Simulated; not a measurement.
## What other settings do to the phonons of Sn2C (model cell, started as antifluorite)

Aim: a phonon run on Sn2C (model cell, started as antifluorite) at the usual settings, then tests of other inputs against it.

Calculated with an electronic-structure code; DFT PBEsol, scalar-relativistic, plane waves, PAW.

The structure was built from a prototype and need not be the compound's stable phase.

**1. The starting structure**

Symmetry: Fm-3m, No. 225, cubic system. Conventional cell: a = 6.256 Å, b = 6.256 Å, c = 6.256 Å, α = 90.00°, β = 90.00°, γ = 90.00°. C has 8 Sn at 2.71 Å nearest. Sn has 4 C at 2.71 Å nearest. Farther neighbours are not listed.

**2. Linear response at the zone centre**

The cell comes from relaxations at this level that are not shown. The zone centre comes first: it holds the modes that light can see, as far as symmetry allows. No field response is asked, since the mesh shows no gap.

File input.yaml:

```yaml
crystal:
  lattice:
    - [0.0, 3.1280718686, 3.1280718686]
    - [3.1280718686, 0.0, 3.1280718686]
    - [3.1280718686, 3.1280718686, 0.0]
  atoms:
    - { symbol: C, position: [0.0, 0.0, 0.0] }
    - { symbol: Sn, position: [0.25, 0.25, 0.25] }
    - { symbol: Sn, position: [0.75, 0.75, 0.75] }
kpoints:
  mp_grid: { grid: [12, 12, 12] }
hamiltonian:
  xc: pbesol
scf:
  occupations: { method: methfessel_paxton, width: 0.2 }
output:
  eigenvalues: true
phonons:
  method: dfpt
```

Run with:

```sh
dft run input.yaml --threads 4 --pin off --max-ram 7168MiB --backend cpu --events-out ev --progress --plain --runs-dir out
```

Numbers of over 12 decimals in the logs are rounded to 6 here.

Log:

```text
zone centre: on kpoints.mp_grid the ground state, and the responses unless they are solved on pairs of k-points, stand on 163 of the mesh's 1728 k-points, reduced under 8 symmetry operations, with k and −k counted as one. Each operation leaves every solved displacement unchanged or reverses it
Engine: dft, aarch64-unknown-linux-gnu
Pseudopotentials: kind: paw
Pseudopotential: C, paw, valence charge 4, recommended cutoff 420 eV (normal), C.paw
Pseudopotential: Sn, paw, valence charge 14, recommended cutoff 420 eV (normal), Sn.paw
Functional definition: PBEsol
  exchange = pbesol_x
  correlation = pbesol_c
Crystal: 3 atoms, lattice volume = 61.215 Å³
Basis set: ecut = 420 eV, 1243 PW (Γ), exchange–correlation on 60×60×60 points (8 copies of the dense FFT grid, shifted against one another)
Bands: 20, of which v1, the nominal top of the filled ones, is band 16 counted from 1 (15 counted from 0)
Symmetry: 48 space group operations
k-points: 163 of 1728 (irreducible under 8 space group operations, time reversal used)
Non-local potential: C, projectors of the file, l = 0: 2, l = 1: 2, l = 2: 1
Non-local potential: Sn, projectors of the file, l = 0: 2, l = 1: 2, l = 2: 2, l = 3: 2
PAW form: soft (Blöchl's): semilocal exchange-correlation on the pseudo side does not see the compensation charge
PAW frozen core: C, regenerated for the run's functional, and the local potential with it (the file was generated under x = pbe(κ = 0.804, μ = 0.219515), c = pbe(β = 0.066725))
PAW frozen core: Sn, regenerated for the run's functional, and the local potential with it (the file was generated under x = pbe(κ = 0.804, μ = 0.219515), c = pbe(β = 0.066725))
PAW one-centre angular grid: C, 110 points (default); XC on 64 Gauss nodes
PAW one-centre angular grid: Sn, 590 points (default); XC on 64 Gauss nodes
Initial density: superposition of atomic densities (neutral atoms: chi_scale 0, normalization atom), corrected by the library's trained network
Initial wavefunctions: pseudopotential atomic-orbital guess
Functional: x = pbesol(κ = 0.804, μ = 0.123457), c = pbesol(β = 0.046)
SCF iter   1: F=—  HF=-12142.222391 eV  |F-HF|=—  |Δ(HF+E_count)|=         —  Δρ=1.18e-2  dr2=1.53e-1  ethr=1.77e-3  ⟨swp⟩=5.4  Hψ=15224  notcnv=0
preconditioner: auto → Kerker (q_TF=auto, 2.449 Å⁻¹)  [metal: Δε(μ)=0.052 eV  Ē_g=17.831 eV  σ=0.200 eV  W_gap=0.21  n_scr=14 (ndim 8)  ℏωp=26.8 eV  f_vac=0.000  D(μ)=0.59/eV (n_scr^D=0)]
SCF iter   2: F=—  HF=-12142.191047 eV  |F-HF|=—  |Δ(HF+E_count)|=   3.13e-2  S|Δr|=    0.00e0  Δρ=2.38e-3  dr2=3.96e-3  ethr=4.80e-4  ⟨swp⟩=1.0  Hψ=4571  notcnv=0
SCF iter   3: F=—  HF=-12142.190280 eV  |F-HF|=—  |Δ(HF+E_count)|=   7.67e-4  S|Δr|=    0.00e0  Δρ=1.11e-3  dr2=5.37e-4  ethr=1.24e-5  ⟨swp⟩=2.5  Hψ=5607  notcnv=0
SCF iter   4: F=—  HF=-12142.190232 eV  |F-HF|=—  |Δ(HF+E_count)|=   4.75e-5  S|Δr|=    0.00e0  Δρ=2.71e-4  dr2=5.69e-5  ethr=1.68e-6  ⟨swp⟩=1.0  Hψ=3260  notcnv=0
SCF iter   5: F=—  HF=-12142.190230 eV  |F-HF|=—  |Δ(HF+E_count)|=   2.45e-6  S|Δr|=    0.00e0  Δρ=7.93e-5  dr2=6.77e-6  ethr=1.78e-7  ⟨swp⟩=1.8  Hψ=4001  notcnv=0
SCF iter   6: F=—  HF=-12142.190232 eV  |F-HF|=—  |Δ(HF+E_count)|=   2.13e-6  S|Δr|=    0.00e0  Δρ=2.60e-5  dr2=1.00e-6  ethr=2.12e-8  ⟨swp⟩=2.0  Hψ=4177  notcnv=0
SCF iter   7: F=—  HF=-12142.190232 eV  |F-HF|=—  |Δ(HF+E_count)|=   1.84e-7  S|Δr|=    0.00e0  Δρ=7.67e-6  dr2=3.72e-8  ethr=3.13e-9  ⟨swp⟩=2.0  Hψ=4047  notcnv=0
SCF iter   8: F=—  HF=-12142.190232 eV  |F-HF|=—  |Δ(HF+E_count)|=   6.09e-9  S|Δr|=    0.00e0  Δρ=1.05e-6  dr2=5.54e-10  ethr=1.16e-10  ⟨swp⟩=2.7  Hψ=5686  notcnv=0
SCF iter   9: F=-12142.190232 eV  HF=-12142.190232 eV  |F-HF|=5.46e-12  |Δ(HF+E_count)|=  2.36e-11  S|Δr|=    0.00e0  Δρ=1.35e-7  dr2=9.88e-12  ethr=1.00e-12  ⟨swp⟩=4.5  Hψ=16266  notcnv=0
SCF 1 converged in 9 iterations: F = -12142.190232 eV  dr2 = 9.88e-12
  greatest PAW one-centre occupation: 0.992 electrons in one spin orbital (limit 2), on the Sn atom at site 2 (counted from 0), in its partial waves of l = 2
DFPT response loops at Γ: preconditioner auto → Kerker (q_TF=auto, 2.449 Å⁻¹) (partly filled bands, converged f_vac=0.000); β = 1.00, the filter's whole step (`scf.mixing.beta` (0.50) is not read by the response loops under this deck's `scf.mixing.preconditioner`; to damp them name `kerker` or `kerker_dos`, under which they read `scf.mixing.beta`, and type it under 1.00, their step now; both keys bind the ground state too); Broyden in place of MSR1
SCF converged after 9 iterations
Stability not checked: this state was not tested for a lower state beside it, because cold or Methfessel-Paxton smearing, or corrected tetrahedra, fill the levels in a way that the test cannot read (fill_not_monotonic; see scf.lower_state_search)
Free energy (F): -12142.190232 eV
Harris-Foulkes:  -12142.190232 eV  (|F-HF|=5.46e-12)
Internal energy: -12142.192581 eV  (E = F + TS)
E sigma→0 (E₀):  -12142.190819 eV
Entropy (-TS):   0.002349 eV (0.783 meV/atom)
Fermi energy:    10.861168 eV
--- Per-component energies (eV) ---
  E_band       = -149.989785
  E_kinetic    = 451.661420
  E_local      = -1760.041864  (includes V_loc(G=0)·N_el)
  E_nonlocal   = -33.234553
  E_hartree    = 1075.957728
  E_xc         = -805.586827
  E_vxc        = -251.933816  (∫ρ·V_xc dr)
  E_paw        = -8220.409745  (= ΣΔE_a)
  E_vpaw       = -708.356499  (= ΣTr[D̂ρ^β])
  E_aug_tail   = 0.000001  (compensation charges beyond the density's cutoff)
  E_ewald      = -2851.129522
  E_core_change = 0.590780  (= ΣΔE_core)
  E_smearing   = 0.002349  (= −TS)
  E_closure    = 0.000000  (closes the sum)
  Σ components = -12142.190232   (vs F -12142.190232, Δ=0.00e0)
--- Band table (eV; the first three rows and the last of 163) ---
  k-point 0: bands = [... 12 lower, 8.9630, 8.9630, 8.9630, 8.9972, 10.1785, 10.1785, 10.1785, 15.5057]
  k-point 1: bands = [... 12 lower, 8.0411, 8.8062, 8.8062, 9.1663, 10.3832, 10.3832, 11.1900, 15.2203]
  k-point 2: bands = [... 12 lower, 6.9360, 8.5195, 8.5195, 9.6762, 10.7748, 10.7748, 12.3983, 14.7711]
  k-point 162: bands = [... 12 lower, 2.9053, 5.5280, 10.3992, 10.3992, 10.4952, 11.7341, 14.7453, 14.7453]
--- Phonons (Γ-DFPT): 2 representative perturbations + reference, on 163 of 1728 k-points (Σ response iterations 6) ---
  k mesh reduced under 8 symmetry operations, with k and −k counted as one. Each operation leaves every solved displacement unchanged or reverses it
  ASR residual: 4.471e-5 → 0.000e0 eV/Å²; symmetrization residual: 6.240e-7 eV/Å²
  ASR residual per site (eV/Å²): 4.47e-5 3.86e-5 3.86e-5
  Γ frequencies (cm⁻¹): -89.26 -89.26 -89.26 0.00 0.00 0.00 125.56 125.56 125.56
  non-analytic LO–TO correction: not included (Born effective charges unavailable; polar crystals: no LO–TO splitting at Γ)
```

Elapsed: 16 s, on 4 threads of Arm Neoverse V2, shared host; peak memory 0.93 GiB.

Reading the cycles: dr2 is the Hartree energy of the density residual (eV), the measure of convergence; HF is the Harris–Foulkes estimate of the energy, which meets the free energy F at convergence.

This step gave:

* volume per atom: 20.41 Å³
* gap on the k-mesh: 0 eV
* sum-rule residual before enforcement: 4.47e-5 eV/Å²
* point group: m-3m
* highest optical mode at the zone centre (no LO-TO term): 125.6 cm⁻¹
* lowest optical zone-centre mode: -89.26 cm⁻¹

Patterns of degenerate modes are one choice out of their space. The modes at Γ (shares of kinetic energy by element, %) (negative means imaginary):

```csv
mode,frequency (cm⁻¹),symmetry,C %,Sn %
1,-89.3,T1u,95,5
2,-89.3,T1u,95,5
3,-89.3,T1u,95,5
4,0.0,acoustic,5,95
5,0.0,acoustic,5,95
6,0.0,acoustic,5,95
7,125.6,T2g,0,100
8,125.6,T2g,0,100
9,125.6,T2g,0,100
```

Displacements in mode 1 (-89.3 cm⁻¹), the largest set to 1:
```
C1   0.00  0.45  1.00
Sn2  0.00 -0.02 -0.05
Sn3  0.00 -0.02 -0.05
```

Displacements in mode 9 (125.6 cm⁻¹), the largest set to 1:
```
C1   0.00  0.00  0.00
Sn2 -0.01  0.02  1.00
Sn3  0.01 -0.02 -1.00
```

Before it was imposed, the acoustic sum rule was missed by 4.5e-5 eV/Å². Small misses are needed for a sound result but don't prove that mesh and cutoff are converged. The lowest optical mode is imaginary, 89.3i cm⁻¹, so the energy falls along it.

**3. Response at finite wavevector**

Stability and thermal properties need the whole zone. Linear response on a 4×4×4 q mesh gives force constants as far as a supercell of that size would.

Edit input.yaml of step 2 so:

```diff
@@ -19 +19,8 @@
   method: dfpt
+  qmesh: [4, 4, 4]
+  temperatures: { t_max: 1000, t_step: 50 }
+  qpath:
+    path:
+      - [[0.0, 0.0, 0.0], [0.5, 0.0, 0.5], [0.625, 0.25, 0.625]]
+      - [[0.375, 0.375, 0.75], [0.0, 0.0, 0.0], [0.5, 0.5, 0.5], [0.5, 0.25, 0.75], [0.5, 0.0, 0.5]]
+    npoints: 10
```

Log:

```text
Warning: phonons: the dynamical matrix that this run interpolates holds no multipole term above the dipole-dipole one, and a site of this crystal is no centre of inversion, so its interpolated transverse optical and acoustic branches and sound speeds can stay off near Gamma, and the density of states and the thermodynamics with them. What a run solves at a wave vector of phonons.qpoints, Gamma apart, where the deck admits one, is free of this, and under fd what a larger phonons.supercell samples
[...]
Crystal: 3 atoms, lattice volume = 61.215 Å³
Basis set: ecut = 420 eV, 1243 PW (Γ), exchange–correlation on 60×60×60 points (8 copies of the dense FFT grid, shifted against one another)
Bands: 20, of which v1, the nominal top of the filled ones, is band 16 counted from 1 (15 counted from 0)
Symmetry: 48 space group operations
k-points: 72 of 1728
[...]
SCF iter   1: F=—  HF=-12142.222407 eV  |F-HF|=—  |Δ(HF+E_count)|=         —  Δρ=1.18e-2  dr2=1.53e-1  ethr=1.77e-3  ⟨swp⟩=5.3  Hψ=6731  notcnv=0
[...]
SCF iter  10: F=-12142.190232 eV  HF=-12142.190232 eV  |F-HF|=3.64e-12  |Δ(HF+E_count)|=  3.64e-12  S|Δr|=    0.00e0  Δρ=1.75e-8  dr2=1.50e-13  ethr=1.00e-12  ⟨swp⟩=5.1  Hψ=5631  notcnv=0
SCF 1 converged in 10 iterations: F = -12142.190232 eV  dr2 = 1.50e-13
[...]
iter 1 solved again at ethr=2.12e-7 eV; its pass at ethr=3.10e-3 eV (dr2=6.78e-5 eV) is discarded
SCF iter   1: F=—  HF=-12142.190233 eV  |F-HF|=—  |Δ(HF+E_count)|=         —  Δρ=9.82e-7  dr2=6.52e-10  ethr=2.12e-7  ⟨swp⟩=2.5  Hψ=10078  notcnv=0
eigensolver tolerance schedule: the retry pair's looser diagonalisation over-reported the residual by 104003.74 of it (diagonalisation noise at an unbounded share of the residual, at the tolerance the schedule requests for it); recorded, not acted on — ethr = c·dr2/N_el stays at c = 1.0e-1
[...]
SCF iter   2: F=—  HF=-12142.190232 eV  |F-HF|=—  |Δ(HF+E_count)|=   1.09e-6  S|Δr|=    0.00e0  Δρ=8.03e-7  dr2=5.08e-10  ethr=2.04e-12  ⟨swp⟩=4.0  Hψ=4095  notcnv=0
[...]
SCF iter   6: F=-12142.190232 eV  HF=-12142.190232 eV  |F-HF|=9.09e-12  |Δ(HF+E_count)|=  5.46e-12  S|Δr|=    0.00e0  Δρ=9.92e-8  dr2=6.80e-12  ethr=1.00e-12  ⟨swp⟩=2.0  Hψ=2509  notcnv=0
SCF 2 converged in 6 iterations: F = -12142.190232 eV  dr2 = 6.80e-12
phonons: the bands overlap, so this run is a metal and interpolates without the dipole-dipole term. If the crystal is really an insulator or semiconductor, its LO-TO splitting is missing
NSCF: frozen V_eff on 72 k-points
[...]
DFPT response loops at q = (0, 0, 0) (fractional): preconditioner auto → Kerker (q_TF=auto, 2.449 Å⁻¹) (partly filled bands, converged f_vac=0.000); β = 1.00, the filter's whole step (`scf.mixing.beta` (0.50) is not read by the response loops under this deck's `scf.mixing.preconditioner`; to damp them name `kerker` or `kerker_dos`, under which they read `scf.mixing.beta`, and type it under 1.00, their step now; both keys bind the ground state too); Broyden in place of MSR1
[...]
SCF converged after 10 iterations
[...]
Free energy (F): -12142.190232 eV
[...]
Internal energy: -12142.192581 eV  (E = F + TS)
E sigma→0 (E₀):  -12142.190819 eV
Entropy (-TS):   0.002349 eV (0.783 meV/atom)
Fermi energy:    10.861168 eV
[...]
--- Band table (eV; the first three rows and the last of 72) ---
  k-point 0: bands = [... 12 lower, 8.9630, 8.9630, 8.9630, 8.9972, 10.1785, 10.1785, 10.1785, 15.5057]
  k-point 1: bands = [... 12 lower, 8.0411, 8.8062, 8.8062, 9.1663, 10.3832, 10.3832, 11.1900, 15.2203]
  k-point 2: bands = [... 12 lower, 6.9360, 8.5195, 8.5195, 9.6762, 10.7748, 10.7748, 12.3983, 14.7711]
  k-point 71: bands = [... 12 lower, 2.9053, 5.5280, 10.3992, 10.3992, 10.4952, 11.7341, 14.7453, 14.7453]
--- Phonons (Γ-DFPT): 2 representative perturbations + reference (Σ response iterations 6) ---
  ASR residual: 7.518e-6 → 0.000e0 eV/Å²; symmetrization residual: 8.732e-7 eV/Å²
  ASR residual per site (eV/Å²): 4.87e-7 7.52e-6 7.52e-6
  Γ frequencies (cm⁻¹): -89.26 -89.26 -89.26 0.00 0.00 0.00 125.56 125.56 125.56
--- Phonons (arbitrary-q DFPT): 8 irreducible q on the 4×4×4 mesh ---
  q = [0.0000, 0.0000, 0.0000] (star 1, of the zone-centre solve; hermiticity 4.95e-7, symmetrization 4.31e-12): -89.26 -89.26 -89.26 -0.00 -0.00 -0.00 125.56 125.56 125.56
  q = [0.0000, 0.0000, 0.2500] (star 8, 2 solved perturbations on 936 of 1728 k-point pairs; hermiticity 2.26e-7, symmetrization 4.98e-12): -130.23 -130.23 -110.28 44.94 44.94 62.52 113.75 113.75 114.45
[...]
q = [0.0000, 0.2500, 0.2500] (star 6, 4 solved perturbations in 1608 linear systems a pass and spin channel, the states on 510 of 1728 k-point pairs; hermiticity 5.82e-7, symmetrization 1.11e-12): -174.76 -174.76 -153.40 -25.32 -25.32 82.19 99.71 128.76 128.76
[...]
sum rule: each row above includes the acoustic sum rule's correction from the zone centre's row sums; it moved no ω² by more than (0.13 cm⁻¹)²
  mesh force constants: q→R imaginary residual 9.69e-18; ASR residual 7.518e-6 → 0.000e0 eV/Å²; symmetrization residual 1.332e-15 eV/Å²
  interpolated dispersion: 62 rows × 9 modes
  density of states and harmonic sums: on the 20×20×20 q-mesh, interpolated from the force constants of a 4×4×4 supercell (no non-analytic term)
  largest difference from the sums on the solved wave vectors: F 7.51e-2 eV, S 9.21e-5 and C_V 1.71e-5 eV/K
  zero-point energy: 0.028693 eV/cell   skipped modes (ω ≤ 0): 1020, of them read as no rigid motion or as one in doubt: 1017 (3.927e0 modes/cell left out, lowest -271.07 cm⁻¹)   left out of the sums: 4.36e-1 of the cell's modes: C_V's classical limit lies that fraction below 3 k_B per atom; for a crystal, a wire or a layer, F and S can be off by more, and a phonons.interpolated_qmesh denser along its periods is the remedy for the sampling
```

Elapsed: 9.4 min, on 4 threads; peak memory 4.3 GiB; 37 min of CPU time.

Numbers from this step:

| Quantity | Value |
| --- | --- |
| sum-rule residual before enforcement | 7.52e-6 eV/Å² |
| lowest frequency on the path | -270.3 cm⁻¹ |
| highest frequency on the path or at a solved wavevector | 139.1 cm⁻¹ |
| lowest mode on the q mesh (acoustic modes at Γ apart) | -264.9 cm⁻¹ |

Frequencies (cm⁻¹) solved at each irreducible wavevector; negative means imaginary. Frequencies by wavevector, by row:

```
q in reciprocal lattice units  star  mode 1  mode 2  mode 3  mode 4  mode 5  mode 6  mode 7  mode 8  mode 9
                        0 0 0     1   -89.3   -89.3   -89.3       0       0       0   125.6   125.6   125.6
                     0 0 0.25     8  -130.2  -130.2  -110.3    44.9    44.9    62.5   113.8   113.8   114.5
                     0 0 -0.5     4  -263.4  -187.8  -187.8    83.1    83.1    85.4    89.2    89.2   102.4
                  0 0.25 0.25     6  -174.8  -174.8  -153.4   -25.3   -25.3    82.2    99.7   128.8   128.8
                  0 0.25 -0.5    24  -264.9  -210.1  -156.9    -3.5    39.1    44.6   117.7   118.1   127.7
                 0 0.25 -0.25    12  -202.8  -167.1  -149.4   -38.3    84.4    84.5    92.1    95.7   130.8
                  0 -0.5 -0.5     3  -236.1  -236.1    -189   -50.1   -30.6   -30.6   128.1   128.1   139.1
              0.25 -0.5 -0.25     6  -230.2  -224.7  -224.7   -56.4   -28.9    84.5    84.5   134.1   136.9
```

Symmetry leaves 8 wavevectors to solve. The lowest mode among them, the acoustic zeros apart, lies at q = (0, 0.25, -0.5) and is imaginary, 264.9i cm⁻¹, so the energy falls along it. Between them the interpolated path dips to 270i cm⁻¹.

**4. Test: a supercell key**

The change under test: a supercell key. Against the base run the input also has no q mesh and a cap on SCF iterations.

input.yaml, the sections that differ from step 3:

```yaml
scf:
  occupations: { method: methfessel_paxton, width: 0.2 }
  max_iter: 70
phonons:
  method: dfpt
  supercell: [2, 2, 2]
# crystal, kpoints, hamiltonian, output: as in step 3
```

Log:

```text
Error: invalid value for `phonons.supercell`: set with method: dfpt — a finite-displacement knob: the key is read under method: fd alone, which displaces atoms in that supercell; dfpt displaces nothing. How far the force constants reach is set under fd by supercell's repeats or qmesh's divisions, and under dfpt by the divisions of qmesh, the mesh of wave vectors that it solves, the costly one; without qmesh dfpt forms no density of states and no thermodynamic sums. Remove supercell
```

Wall time 0.02 s (4 threads); peak memory 0.03 GiB.

The program refused the input before any cycle.

The program's message: “Error: invalid value for `phonons.supercell`: set with method: dfpt — a finite-displacement knob: the key is read under method: fd alone, which displaces atoms in that supercell; dfpt displaces nothin …”

The fault put into the input: a supercell asked of linear response.

(Part 1 of 2 ends here.)

[Logs are printed without paths, hosts, clocks, repeated set-up lines and the standing remarks that a program may print on its own settings, such as how far it seeks lower states.]

[Hosts, paths, dates, database ids (printed as entryN), source tags and the programs' standing remarks are cut or masked in the printed files.]
